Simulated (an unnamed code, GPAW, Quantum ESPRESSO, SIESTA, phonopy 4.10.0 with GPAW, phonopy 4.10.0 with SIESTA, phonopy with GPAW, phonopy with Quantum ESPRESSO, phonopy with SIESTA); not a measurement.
# Sr3Ti (Fm-3m): frozen phonons in the unit cell, part 2 of 3

Wanted: relaxed cell and Γ modes of Sr3Ti (Fm-3m), from more than one program.

Quantum ESPRESSO 7.5; DFT LDA, scalar-relativistic, plane waves, JTH PAW pseudopotentials (first level; the others are named where they enter).

So far, highest optical zone-centre mode (no LO-TO term) (cm⁻¹): step 5 (force constants by phonopy, Quantum ESPRESSO LDA (own cell)) 129.

The structure was built from a prototype and need not be the compound's stable phase.

**7. Displaced cells, GPAW LDA (own cell)**

Level of this step: DFT LDA, scalar-relativistic, plane waves, GPAW PAW setups (GPAW).

Input file forces.py:

```python
import os
import numpy as np
from ase.io import read, write
from gpaw import GPAW, PW, FermiDirac
from glob import glob
from ase.parallel import parprint, world

def calculator(label):
    return GPAW(mode=PW(600), xc='LDA', kpts={'size': (10, 10, 10), 'gamma': True}, occupations=FermiDirac(0.1),
                convergence={'forces': 1e-4, 'density': 1e-7}, maxiter=200, txt=label + '.txt')

forces = []
for name in sorted(glob('POSCAR-*')):
    atoms = read(name, format='vasp')
    atoms.calc = calculator(name.replace('POSCAR', 'disp'))
    forces.append(atoms.get_forces())
    parprint(name, 'energy', round(atoms.get_potential_energy(), 6), 'eV  largest force', round(float(abs(forces[-1]).max()), 5), 'eV/A', flush=True)
if world.rank == 0:
    np.save('forces.npy', np.array(forces))
```

Input file POSCAR:

```
Ti Sr
 1.0000000000000000
    -4.1501956999999994    0.0000000000000000    4.1501956999999994
     0.0000000000000000    4.1501956999999994    4.1501956999999994
    -4.1501956999999994    4.1501956999999994    0.0000000000000000
 Ti  Sr 
   1   3
Direct
 -0.0000000000000000  0.0000000000000000 -0.0000000000000000
  0.5000000000000000  0.5000000000000000  0.5000000000000000
  0.7500000000000000  0.7500000000000000  0.7500000000000000
  0.2500000000000000  0.2500000000000000  0.2500000000000000
```

Input file displace.py:

```python
import phonopy
from phonopy.interface.calculator import read_crystal_structure, write_supercells_with_displacements

cell, info = read_crystal_structure('POSCAR', interface_mode='vasp')
ph = phonopy.Phonopy(cell, supercell_matrix=[1, 1, 1], primitive_matrix='P')
ph.generate_displacements(distance=0.02)
write_supercells_with_displacements('vasp', ph.supercell, ph.supercells_with_displacements)
ph.save('phonopy_disp.yaml')
print(len(ph.supercells_with_displacements), 'displaced supercells of', len(ph.supercell), 'atoms')
```

Launch:

```sh
> python displace.py
> mpirun -n 4 gpaw python forces.py
```

What it wrote:

```text
POSCAR-001 energy -10.755826 eV  largest force 0.02177 eV/A
POSCAR-002 energy -10.755583 eV  largest force 0.03809 eV/A
POSCAR-003 energy -10.755573 eV  largest force 0.04 eV/A
```

Numbers from this step:

| Property | Result |
| --- | --- |
| net force left over, by displaced cell | 0, 0, 0 eV/Å |

The largest force components lie between 0.022 and 0.04 eV/Å.

**8. From forces to phonons, GPAW LDA (own cell)**

Input file phonons.py:

```python
import numpy as np
import phonopy

ph = phonopy.load('phonopy_disp.yaml', produce_fc=False, is_nac=False)
f = np.load('forces.npy')
ph.forces = f - f.mean(axis=1, keepdims=True)
ph.produce_force_constants()
ph.symmetrize_force_constants()
ph.run_qpoints([[0, 0, 0]])
print('THz', np.round(ph.qpoints.frequencies[0], 3))
ph.set_irreps([0, 0, 0], degeneracy_tolerance=0.05)
ph.show_irreps()
```

Launch:

```sh
> python phonons.py
```

What it wrote:

```text
THz [-0.     0.     0.     2.632  2.632  2.632  3.046  3.046  3.046  3.866
  3.866  3.866]

-------------------------------
  Irreducible representations
-------------------------------
q-point: [0. 0. 0.]
Point group: m-3m
Point group at q-point: m-3m

Original rotation matrices:

     1         2         3         4         5         6
 --------  --------  --------  --------  --------  --------
  1  0  0  -1  0  0   1  1  1  -1 -1 -1   0  1  0   0 -1  0
  0  1  0   0 -1  0   0  0 -1   0  0  1   1  0  0  -1  0  0
  0  0  1   0  0 -1  -1  0  0   1  0  0  -1 -1 -1   1  1  1

     7         8         9        10        11        12
 --------  --------  --------  --------  --------  --------
  0  0 -1   0  0  1   0  0  1   0  0 -1  -1  0  0   1  0  0
  1  1  1  -1 -1 -1  -1 -1 -1   1  1  1   0 -1  0   0  1  0
  0 -1  0   0  1  0   1  0  0  -1  0  0   1  1  1  -1 -1 -1

    13        14        15        16        17        18
 --------  --------  --------  --------  --------  --------
 -1 -1 -1   1  1  1   0 -1  0   0  1  0   0  0  1   0  0 -1
  0  0  1   0  0 -1  -1  0  0   1  0  0   0  1  0   0 -1  0
  0  1  0   0 -1  0   0  0 -1   0  0  1  -1 -1 -1   1  1  1

    19        20        21        22        23        24
 --------  --------  --------  --------  --------  --------
 -1  0  0   1  0  0  -1 -1 -1   1  1  1   0 -1  0   0  1  0
  0  0 -1   0  0  1   1  0  0  -1  0  0   1  1  1  -1 -1 -1
  0 -1  0   0  1  0   0  0  1   0  0 -1  -1  0  0   1  0  0

    25        26        27        28        29        30
 --------  --------  --------  --------  --------  --------
  1  0  0  -1  0  0   1  1  1  -1 -1 -1   0  1  0   0 -1  0
 -1 -1 -1   1  1  1   0 -1  0   0  1  0   0  0  1   0  0 -1
  0  1  0   0 -1  0   0  0 -1   0  0  1   1  0  0  -1  0  0

    31        32        33        34        35        36
 --------  --------  --------  --------  --------  --------
  0  0 -1   0  0  1  -1 -1 -1   1  1  1   0 -1  0   0  1  0
[...]
37        38        39        40        41        42
 --------  --------  --------  --------  --------  --------
[...]
43        44        45        46        47        48
 --------  --------  --------  --------  --------  --------
[...]
Transformation matrix:

-0.500  0.000 -0.500
 0.000  0.500  0.500
 0.500  0.500  0.000

Rotation matrices after transformation matrix:

     E         i        C4        S4       C4^2       sgh
 --------  --------  --------  --------  --------  --------
[...]
C4        S4       C4^2       sgh       C2        sgd
 --------  --------  --------  --------  --------  --------
[...]
C4^2       sgh       C2        sgd       C3        S6
 --------  --------  --------  --------  --------  --------
[...]
C2        sgd       C3        S6        C4        S4
 --------  --------  --------  --------  --------  --------
[...]
C3        S6        C2        sgd       C3        S6
 --------  --------  --------  --------  --------  --------
[...]
C4        S4        C3        S6        C4        S4
 --------  --------  --------  --------  --------  --------
[...]
0  1  0   0 -1  0   0  0  1   0  0 -1   0  0  1   0  0 -1
  1  0  0  -1  0  0   1  0  0  -1  0  0   0 -1  0   0  1  0

    C3        S6        C2        sgd       C3        S6
 --------  --------  --------  --------  --------  --------
  0 -1  0   0  1  0  -1  0  0   1  0  0   0 -1  0   0  1  0
  0  0  1   0  0 -1   0  0  1   0  0 -1   0  0 -1   0  0  1
 -1  0  0   1  0  0   0  1  0   0 -1  0   1  0  0  -1  0  0

    C2        sgd       C3        S6        C4        S4
 --------  --------  --------  --------  --------  --------
 -1  0  0   1  0  0   0  1  0   0 -1  0   1  0  0  -1  0  0
  0  0 -1   0  0  1   0  0 -1   0  0  1   0  0 -1   0  0  1
  0 -1  0   0  1  0  -1  0  0   1  0  0   0  1  0   0 -1  0

Character table:

  1 (   0.000): T1u
    ( 3,   0.0) ( 3, 180.0) ( 1,   0.0) ( 1, 180.0) ( 1, 180.0) ( 1,   0.0)
    ( 1,   0.0) ( 1, 180.0) ( 1, 180.0) ( 1,   0.0) ( 1, 180.0) ( 1,   0.0)
    ( 1, 180.0) ( 1,   0.0) ( 1, 180.0) ( 1,   0.0) ( 0,   0.0) ( 0,   0.0)
    ( 1, 180.0) ( 1,   0.0) ( 0,   0.0) ( 0,   0.0) ( 1,   0.0) ( 1, 180.0)
    ( 0,   0.0) ( 0,   0.0) ( 1, 180.0) ( 1,   0.0) ( 0,   0.0) ( 0,   0.0)
    ( 1,   0.0) ( 1, 180.0) ( 0,   0.0) ( 0,   0.0) ( 1,   0.0) ( 1, 180.0)
    ( 0,   0.0) ( 0,   0.0) ( 1, 180.0) ( 1,   0.0) ( 0,   0.0) ( 0,   0.0)
    ( 1, 180.0) ( 1,   0.0) ( 0,   0.0) ( 0,   0.0) ( 1,   0.0) ( 1, 180.0)

  4 (   2.632): T1u
    ( 3,   0.0) ( 3, 180.0) ( 1,   0.0) ( 1, 180.0) ( 1, 180.0) ( 1,   0.0)
    ( 1,   0.0) ( 1, 180.0) ( 1, 180.0) ( 1,   0.0) ( 1, 180.0) ( 1,   0.0)
    ( 1, 180.0) ( 1,   0.0) ( 1, 180.0) ( 1,   0.0) ( 0,   0.0) ( 0,   0.0)
    ( 1, 180.0) ( 1,   0.0) ( 0,   0.0) ( 0,   0.0) ( 1,   0.0) ( 1, 180.0)
    ( 0,   0.0) ( 0,   0.0) ( 1, 180.0) ( 1,   0.0) ( 0,   0.0) ( 0,   0.0)
    ( 1,   0.0) ( 1, 180.0) ( 0,   0.0) ( 0,   0.0) ( 1,   0.0) ( 1, 180.0)
    ( 0,   0.0) ( 0,   0.0) ( 1, 180.0) ( 1,   0.0) ( 0,   0.0) ( 0,   0.0)
    ( 1, 180.0) ( 1,   0.0) ( 0,   0.0) ( 0,   0.0) ( 1,   0.0) ( 1, 180.0)

  7 (   3.046): T2g
[...]
10 (   3.866): T1u
    ( 3,   0.0) ( 3, 180.0) ( 1,   0.0) ( 1, 180.0) ( 1, 180.0) ( 1,   0.0)
    ( 1,   0.0) ( 1, 180.0) ( 1, 180.0) ( 1,   0.0) ( 1, 180.0) ( 1,   0.0)
    ( 1, 180.0) ( 1,   0.0) ( 1, 180.0) ( 1,   0.0) ( 0,   0.0) ( 0,   0.0)
    ( 1, 180.0) ( 1,   0.0) ( 0,   0.0) ( 0,   0.0) ( 1,   0.0) ( 1, 180.0)
    ( 0,   0.0) ( 0,   0.0) ( 1, 180.0) ( 1,   0.0) ( 0,   0.0) ( 0,   0.0)
    ( 1,   0.0) ( 1, 180.0) ( 0,   0.0) ( 0,   0.0) ( 1,   0.0) ( 1, 180.0)
    ( 0,   0.0) ( 0,   0.0) ( 1, 180.0) ( 1,   0.0) ( 0,   0.0) ( 0,   0.0)
    ( 1, 180.0) ( 1,   0.0) ( 0,   0.0) ( 0,   0.0) ( 1,   0.0) ( 1, 180.0)
```

Worked out from the results:

```yaml
highest_optical_zone_centre_mode_no_lo_to_term: 129.0 cm⁻¹
lowest_optical_zone_centre_mode: 87.79 cm⁻¹
```

No LO-TO term; unit eigenvectors of the mass-weighted matrix. Modes at Γ, with each element's share of the kinetic energy:

```tsv
mode	frequency (cm⁻¹)	symmetry	Ti %	Sr %
1	0.0	T1u	15	85
2	0.0	T1u	15	85
3	0.0	T1u	15	85
4	87.8	T1u	60	40
5	87.8	T1u	60	40
6	87.8	T1u	60	40
7	101.6	T2g	0	100
8	101.6	T2g	0	100
9	101.6	T2g	0	100
10	129.0	T1u	25	75
11	129.0	T1u	25	75
12	129.0	T1u	25	75
```

The highest optical mode goes from 128.6 cm⁻¹ in the first level to 129.0 cm⁻¹, in a cell 0.5 % larger.

**9. Side by side: Quantum ESPRESSO LDA JTH PAW 40 (own cell) and GPAW LDA 600 (own cell)**

Modes are matched by rank at each shared wavevector, so modes of unlike symmetry can be paired where their order differs.

Worked out from the results:

- root-mean-square difference: 0.39 cm⁻¹
- largest difference: 0.47 cm⁻¹

Mode numbers are those of the first run; the acoustic modes at Γ are left out. Frequencies side by side, by row:

```tsv
q (reciprocal lattice)	mode	Quantum ESPRESSO LDA JTH PAW 40 (own cell) (cm⁻¹)	GPAW LDA 600 (own cell) (cm⁻¹)
0 0 0	4	87.43	87.79
0 0 0	5	87.43	87.79
0 0 0	6	87.43	87.79
0 0 0	7	101.1	101.6
0 0 0	8	101.1	101.6
0 0 0	9	101.1	101.6
0 0 0	10	128.6	129
0 0 0	11	128.6	129
0 0 0	12	128.6	129
```

The largest difference on the solved modes is 0.47 cm⁻¹, 0.37 % of the first level's highest frequency.

**10. Forces on displaced atoms, SIESTA LDA DZP**

Strictly confined atomic orbitals (DZP) keep the basis small; forces then carry an error of the basis and a ripple from the real-space grid.

This step: DFT LDA, numerical atomic orbitals (DZP), PseudoDojo norm-conserving pseudopotentials converted to PSML (SIESTA 5.4.2).

Input file forces.py:

```python
import os
import numpy as np
from ase.io import read, write
from ase.units import Rydberg
from ase.calculators.siesta import Siesta
from ase.calculators.siesta.parameters import Species
from glob import glob

def calculator(label):
    return Siesta(label='siesta', directory=label, command='mpirun -n 4 siesta < PREFIX.fdf > PREFIX.out', xc='PW92', basis_set='DZP',
                  energy_shift=0.02 * Rydberg, mesh_cutoff=800 * Rydberg, spin='non-polarized', pseudo_path=os.path.abspath('pseudo'), symlink_pseudos=True,
                  species=[Species(symbol=e, basis_set='DZP', pseudopotential=e + '.psml') for e in ['Ti', 'Sr']],
                  fdf_arguments={'kgrid.MonkhorstPack': ['10 0 0 0.0', '0 10 0 0.0', '0 0 10 0.0'], 'SCF.DM.Tolerance': 1e-6, 'MaxSCFIterations': 200, 'SCF.MustConverge': True,
                                 'ElectronicTemperature': '0.1 eV', 'SCF.Mixer.Weight': 0.2, 'SCF.Mixer.History': 8, 'Diag.ParallelOverK': True,
                                 'Grid.CellSampling': ['0.5 0.5 0.0', '0.5 0.0 0.5', '0.0 0.5 0.5']})

forces = []
for name in sorted(glob('POSCAR-*')):
    atoms = read(name, format='vasp')
    atoms.calc = calculator(name.replace('POSCAR', 'disp'))
    forces.append(atoms.get_forces())
    print(name, 'energy', round(atoms.get_potential_energy(), 6), 'eV  largest force', round(float(abs(forces[-1]).max()), 5), 'eV/A', flush=True)
np.save('forces.npy', np.array(forces))
```

Input file POSCAR:

```
Ti Sr
 1.0000000000000000
    -4.1430325999999980    0.0000000000000000    4.1430325999999971
     0.0000000000000000    4.1430325999999997    4.1430325999999980
    -4.1430325999999980    4.1430325999999988    0.0000000000000000
 Ti  Sr 
   1   3
Direct
 -0.0000000000000000  0.0000000000000000 -0.0000000000000000
  0.5000000000000001  0.5000000000000002  0.4999999999999999
  0.7500000000000001  0.7500000000000001  0.7499999999999999
  0.2500000000000001  0.2500000000000001  0.2499999999999999
```

displace.py is that of step 7.

Launch:

```sh
> python displace.py
> python forces.py
```

What it wrote:

```text
POSCAR-001 energy -4400.333427 eV  largest force 0.05184 eV/A
POSCAR-002 energy -4400.333058 eV  largest force 0.07815 eV/A
POSCAR-003 energy -4400.332883 eV  largest force 0.0898 eV/A
```

Numbers from this step:

* net force left over, by displaced cell: 3.20e-4, 2.30e-4, 3.60e-4 eV/Å

The largest force components lie between 0.052 and 0.090 eV/Å.

**11. Force constants by phonopy, SIESTA LDA DZP**

phonons.py is that of step 8.

Launch:

```sh
> python phonons.py
```

What it wrote:

```text
THz [-0.     0.     0.     4.202  4.202  4.202  4.794  4.794  4.794  5.375
  5.375  5.375]

-------------------------------
  Irreducible representations
-------------------------------
q-point: [0. 0. 0.]
Point group: m-3m
Point group at q-point: m-3m

Original rotation matrices:

     1         2         3         4         5         6
 --------  --------  --------  --------  --------  --------
  1  0  0  -1  0  0   1  1  1  -1 -1 -1   0  1  0   0 -1  0
  0  1  0   0 -1  0   0  0 -1   0  0  1   1  0  0  -1  0  0
  0  0  1   0  0 -1  -1  0  0   1  0  0  -1 -1 -1   1  1  1

     7         8         9        10        11        12
 --------  --------  --------  --------  --------  --------
[...]
13        14        15        16        17        18
 --------  --------  --------  --------  --------  --------
[...]
37        38        39        40        41        42
[...]
43        44        45        46        47        48
[...]
Transformation matrix:

-0.500  0.000 -0.500
 0.000  0.500  0.500
 0.500  0.500  0.000
[...]
C4^2       sgh       C2        sgd       C3        S6
[...]
C2        sgd       C3        S6        C4        S4
[...]
C3        S6        C2        sgd       C3        S6
[...]
C4        S4        C3        S6        C4        S4
[...]
C3        S6        C2        sgd       C3        S6
 --------  --------  --------  --------  --------  --------
[...]
C2        sgd       C3        S6        C4        S4
 --------  --------  --------  --------  --------  --------
[...]
0  0 -1   0  0  1   0  0 -1   0  0  1   0  0 -1   0  0  1
  0 -1  0   0  1  0  -1  0  0   1  0  0   0  1  0   0 -1  0

Character table:

  1 (  -0.000): T1u
    ( 3,   0.0) ( 3, 180.0) ( 1,   0.0) ( 1, 180.0) ( 1, 180.0) ( 1,   0.0)
    ( 1,   0.0) ( 1, 180.0) ( 1, 180.0) ( 1,   0.0) ( 1, 180.0) ( 1,   0.0)
    ( 1, 180.0) ( 1,   0.0) ( 1, 180.0) ( 1,   0.0) ( 0,   0.0) ( 0,   0.0)
[...]
4 (   4.202): T1u
[...]
7 (   4.794): T2g
[...]
10 (   5.375): T1u
[...]
( 0,   0.0) ( 0,   0.0) ( 1, 180.0) ( 1,   0.0) ( 0,   0.0) ( 0,   0.0)
    ( 1, 180.0) ( 1,   0.0) ( 0,   0.0) ( 0,   0.0) ( 1,   0.0) ( 1, 180.0)
```

Numbers from this step:

```yaml
highest_optical_zone_centre_mode_no_lo_to_term: 179.3 cm⁻¹
lowest_optical_zone_centre_mode: 140.2 cm⁻¹
```

No LO-TO term; unit eigenvectors of the mass-weighted matrix. The modes at Γ (shares of kinetic energy by element, %):

```tsv
mode	frequency (cm⁻¹)	symmetry	Ti %	Sr %
1	0.0	T1u	15	85
2	0.0	T1u	15	85
3	0.0	T1u	15	85
4	140.2	T1u	51	49
5	140.2	T1u	51	49
6	140.2	T1u	51	49
7	159.9	T2g	0	100
8	159.9	T2g	0	100
9	159.9	T2g	0	100
10	179.3	T1u	33	67
11	179.3	T1u	33	67
12	179.3	T1u	33	67
```

Displacements in mode 5 (140.2 cm⁻¹), the largest set to 1:
```
Ti1  0.00  1.00  0.22
Sr2  0.00 -0.71 -0.16
Sr3  0.00  0.08  0.02
Sr4  0.00  0.08  0.02
```

Displacements in mode 11 (179.3 cm⁻¹), the largest set to 1:
```
Ti1  0.00  1.00  0.27
Sr2  0.00  0.64  0.17
Sr3  0.00 -0.59 -0.16
Sr4  0.00 -0.59 -0.16
```

The highest optical mode goes from 129 cm⁻¹ in the first level to 179 cm⁻¹ in the same cell.

**12. The two compared: Quantum ESPRESSO LDA JTH PAW 40 (own cell) and SIESTA LDA DZP**

The SIESTA run has an energy shift of 0.02 Ry.

Numbers from this step:

| Property | Result |
| --- | --- |
| root-mean-square difference | 54.17 cm⁻¹ |
| largest difference | 58.78 cm⁻¹ |

Optical modes, paired by symmetry label. Frequencies side by side, by row:

```tsv
q (reciprocal lattice)	mode	Quantum ESPRESSO LDA JTH PAW 40 (own cell) (cm⁻¹)	SIESTA LDA DZP (cm⁻¹)
0 0 0	4	87.43	140.2
0 0 0	5	87.43	140.2
0 0 0	6	87.43	140.2
0 0 0	7	101.1	159.9
0 0 0	8	101.1	159.9
0 0 0	9	101.1	159.9
0 0 0	10	128.6	179.3
0 0 0	11	128.6	179.3
0 0 0	12	128.6	179.3
```

The largest difference on the solved modes is 58.8 cm⁻¹, 46 % of the first level's highest frequency, on a mode that goes from 101 to 160 cm⁻¹. With one functional a miss of this size is no scatter between programs: it points to the atomic-orbital basis or the pseudopotentials of the second run.

**13. Forces on displaced atoms, SIESTA LDA SZP**

Strictly confined atomic orbitals (SZP) keep the basis small; forces then carry an error of the basis and a ripple from the real-space grid.

This step: DFT LDA, numerical atomic orbitals (SZP), PseudoDojo norm-conserving pseudopotentials converted to PSML (SIESTA 5.4.2).

Edit forces.py of step 10 so:

```diff
@@ -9,5 +9,5 @@
 def calculator(label):
-    return Siesta(label='siesta', directory=label, command='mpirun -n 4 siesta < PREFIX.fdf > PREFIX.out', xc='PW92', basis_set='DZP',
-                  energy_shift=0.02 * Rydberg, mesh_cutoff=800 * Rydberg, spin='non-polarized', pseudo_path=os.path.abspath('pseudo'), symlink_pseudos=True,
-                  species=[Species(symbol=e, basis_set='DZP', pseudopotential=e + '.psml') for e in ['Ti', 'Sr']],
+    return Siesta(label='siesta', directory=label, command='mpirun -n 4 siesta < PREFIX.fdf > PREFIX.out', xc='PW92', basis_set='SZP',
+                  energy_shift=0.01 * Rydberg, mesh_cutoff=800 * Rydberg, spin='non-polarized', pseudo_path=os.path.abspath('pseudo'), symlink_pseudos=True,
+                  species=[Species(symbol=e, basis_set='SZP', pseudopotential=e + '.psml') for e in ['Ti', 'Sr']],
                   fdf_arguments={'kgrid.MonkhorstPack': ['10 0 0 0.0', '0 10 0 0.0', '0 0 10 0.0'], 'SCF.DM.Tolerance': 1e-6, 'MaxSCFIterations': 200, 'SCF.MustConverge': True,
```

POSCAR is that of step 10.

displace.py is that of step 10.

Launch:

```sh
> python displace.py
> python forces.py
```

What it wrote:

```text
POSCAR-001 energy -4402.174672 eV  largest force 0.05444 eV/A
POSCAR-002 energy -4402.174361 eV  largest force 0.07625 eV/A
POSCAR-003 energy -4402.174224 eV  largest force 0.08624 eV/A
```

Numbers from this step:

| Quantity | Value |
| --- | --- |
| net force left over, by displaced cell | 2.70e-4, 5.00e-5, 8.00e-5 eV/Å |

The largest force components lie between 0.054 and 0.086 eV/Å.

(Continued in part 3 of 3.)

[Host names and launcher messages were left out of these logs when they were recorded.]

[Logs are printed without paths, hosts, clocks, repeated set-up lines and the standing remarks that a program may print on its own settings, such as how far it seeks lower states.]

[Hosts, paths, dates, database ids (printed as entryN), source tags and the programs' standing remarks are cut or masked in the printed files.]
